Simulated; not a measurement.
# NbSiAg in the AlB2 type: lattice stability ahead of a resistivity run, part 2 of 2

The plan: relax NbSiAg in the AlB2 type, check its phonons, and, if the lattice is stable, compute its Eliashberg function and ρ(T).

DFT PBE, scalar-relativistic, plane waves, PAW; PAW set soft_1.

So far, highest frequency, solved or plainly interpolated (cm⁻¹): step 6 (phonons: q 2×2×2, k 4×4×6) 310. Also lowest on path (cm⁻¹): step 6 -56.8. The relaxed cell has a = 4.398, c = 2.896 Å (conventional setting).

The structure was built from a prototype and need not be the compound's stable phase.

### 7. Phonons: q 3×3×2, k 6×6×8 (continued)

No LO-TO term; unit eigenvectors of the mass-weighted matrix. Modes at Γ, with each element's share of the kinetic energy:

```
mode  frequency (cm⁻¹)  symmetry  Nb %  Si %  Ag %
   1               0.0   unnamed    41    12    47
   2               0.0   unnamed    41    12    47
   3               0.0   unnamed    41    12    47
   4              98.7      A2''     1    71    28
   5             142.7      A2''    58    16    25
   6             185.6        E'    59     4    38
   7             185.6        E'    59     4    38
   8             292.8        E'     1    84    15
   9             292.8        E'     1    84    15
```

Displacements in mode 4 (98.7 cm⁻¹), the largest set to 1:
```
Nb1  0.00  0.00  0.07
Si2  0.00  0.00  1.00
Ag3  0.00  0.00 -0.32
```

Displacements in mode 9 (292.8 cm⁻¹), the largest set to 1:
```
Nb1 -0.02 -0.05  0.00
Si2  0.30  1.00  0.00
Ag3 -0.06 -0.22  0.00
```

Among the solved wavevectors the lowest mode, translations apart, is -37.7 cm⁻¹, imaginary.

### 8. Lattice stability: Fermi–Dirac smearing of 0.3 eV

The phonons are repeated on the same meshes with a wide Fermi–Dirac smearing, to see whether the soft mode comes from sharp features of the Fermi surface.

The input, input.yaml:

```yaml
crystal:
  lattice:
    - [4.3975754902, -3.2326e-06, 0.0]
    - [-2.1987849456, 3.8084137058, 0.0]
    - [0.0, 0.0, 2.8961443733]
  atoms:
    - { symbol: Nb, position: [0.0, 0.0, 0.0] }
    - { symbol: Si, position: [0.3333333333, 0.6666666667, 0.5] }
    - { symbol: Ag, position: [0.6666666667, 0.3333333333, 0.5] }
kpoints:
  mp_grid: { grid: [6, 6, 8] }
hamiltonian:
  xc: pbe
  pseudopotentials: { kind: paw, paw: { folder: soft_1 } }
scf:
  occupations: { method: fermi_dirac, width: 0.3 }
output:
  eigenvalues: true
phonons:
  method: dfpt
  qmesh: [3, 3, 2]
  temperatures: { t_max: 1000, t_step: 50 }
  qpath:
    path:
      - [[0.0, 0.0, 0.0], [0.5, 0.0, 0.0], [0.33333333, 0.33333333, 0.0], [0.0, 0.0, 0.0], [0.0, 0.0, 0.5], [0.5, 0.0, 0.5], [0.33333333, 0.33333333, 0.5], [0.0, 0.0, 0.5]]
      - [[0.5, 0.0, 0.5], [0.5, 0.0, 0.0]]
      - [[0.33333333, 0.33333333, 0.5], [0.33333333, 0.33333333, 0.0]]
    npoints: 10
```

Run with:

```bash
$ dft run input.yaml --threads 4 --pin off --max-ram 12288MiB --backend cpu --events-out ev --progress --plain --runs-dir out
```

It took 2.3 min on 4 threads of Arm Neoverse V2, shared host; peak memory 0.81 GiB; 8.8 min of CPU time.

This step gave:

```yaml
zero_point_energy: 0.09188 eV/cell
share_of_imaginary_modes_in_the_plain_interpolation_between_solved_wavevectors: 0.0059
highest_frequency_solved_or_plainly_interpolated: 309.6 cm⁻¹
```

Solved on the 3×3×2 mesh alone; all other wavevectors are interpolated. Phonon branches along the path, in cm⁻¹:

```
    point  branch 1  branch 2  branch 3  branch 4  branch 5  branch 6  branch 7  branch 8  branch 9
        Γ         0         0         0        98       141       189       189       294       294
  halfway        15        62        95       100       137       175       177       295       299
        M        10        88       105       117       127       165       178       293       303
  halfway        48        92       104       112       124       140       200       289       306
        K        74        99       102       105       119       123       212       285       307
  halfway        32        69        98       100       135       164       185       293       301
        Γ         0         0         0        98       141       189       189       294       294
  halfway        84        84        91       115       168       180       180       297       297
        A        84       134       134       159       159       166       188       299       299
  halfway        65       121       129       132       160       188       202       296       303
        L       -38       117       123       132       157       194       209       294       306
  halfway       -27        99       109       144       171       191       206       292       308
        H        10        89        91       156       182       185       201       291       310
  halfway        59       113       123       135       165       189       203       295       304
        A        84       134       134       159       159       166       188       299       299
jump to L       -38       117       123       132       157       194       209       294       306
  halfway        52        79       106       128       166       169       192       294       304
        M        10        88       105       117       127       165       178       293       303
jump to H        10        89        91       156       182       185       201       291       310
  halfway        50        88        89       129       159       170       202       288       308
        K        74        99       102       105       119       123       212       285       307
```

Lowest modes at the softest wavevector of the mesh. Modes at q = (-0.333, -0.333, 0.500), with each element's share of the kinetic energy:

```
mode  frequency (cm⁻¹)  Nb %  Si %  Ag %
   1              10.1    21    79     0
   2              88.6    57     0    43
   3              91.0    17     9    74
   4             156.3     0     0   100
   5             181.9    43     0    57
   6             185.4    79    21     0
```

Displacements in mode 1 (10.1 cm⁻¹), the largest set to 1, in the home cell (x, y, z of the real part, then of the imaginary part):
```
Nb1 0.00 0.20 0.00 0.20 0.00 0.00
Si2 0.00 0.00 1.00 0.00 0.00 0.00
Ag3 0.00 0.00 0.00 0.00 0.00 0.00
```

Displacements in mode 6 (185.4 cm⁻¹), the largest set to 1, in the home cell (x, y, z of the real part, then of the imaginary part):
```
Nb1  0.00 -0.76  0.00 -0.76  0.00  0.00
Si2  0.00  0.00  1.00  0.00  0.00  0.00
Ag3  0.00  0.00  0.00  0.00  0.00  0.00
```

Among the solved wavevectors the lowest mode, translations apart, is 10.1 cm⁻¹, so these are real on this k mesh. This mesh lacks the wavevector at which the coarser one was unstable.

### 9. What came out

```
phonon run of the rows without a label of their own : PBE, q 3×3×2, k 6×6×8
softest mode on the q mesh                          : -37.7 cm⁻¹ at q = (0.333, 0.333, 0.5)
highest frequency, solved or plainly interpolated   : 315 cm⁻¹
```

What this shows: The lattice is dynamically unstable at this level: a mode at q = (0.333, 0.333, 0.5) is imaginary, 37.7i cm⁻¹, so no harmonic coupling constant or resistivity is defined for this structure. These meshes are coarse, and single modes of a metal can move by tens of cm⁻¹ with the k mesh. The coarser mesh found an imaginary mode at another wavevector, which this mesh lacks. The phonon runs are not spin-polarised. The structure was built by hand as an ordered model, and its stability against other phases was not tested.

[Logs are printed without paths, hosts, clocks, repeated set-up lines and the standing remarks that a program may print on its own settings, such as how far it seeks lower states.]

[Hosts, paths, dates, database ids (printed as entryN), source tags and the programs' standing remarks are cut or masked in the printed files.]
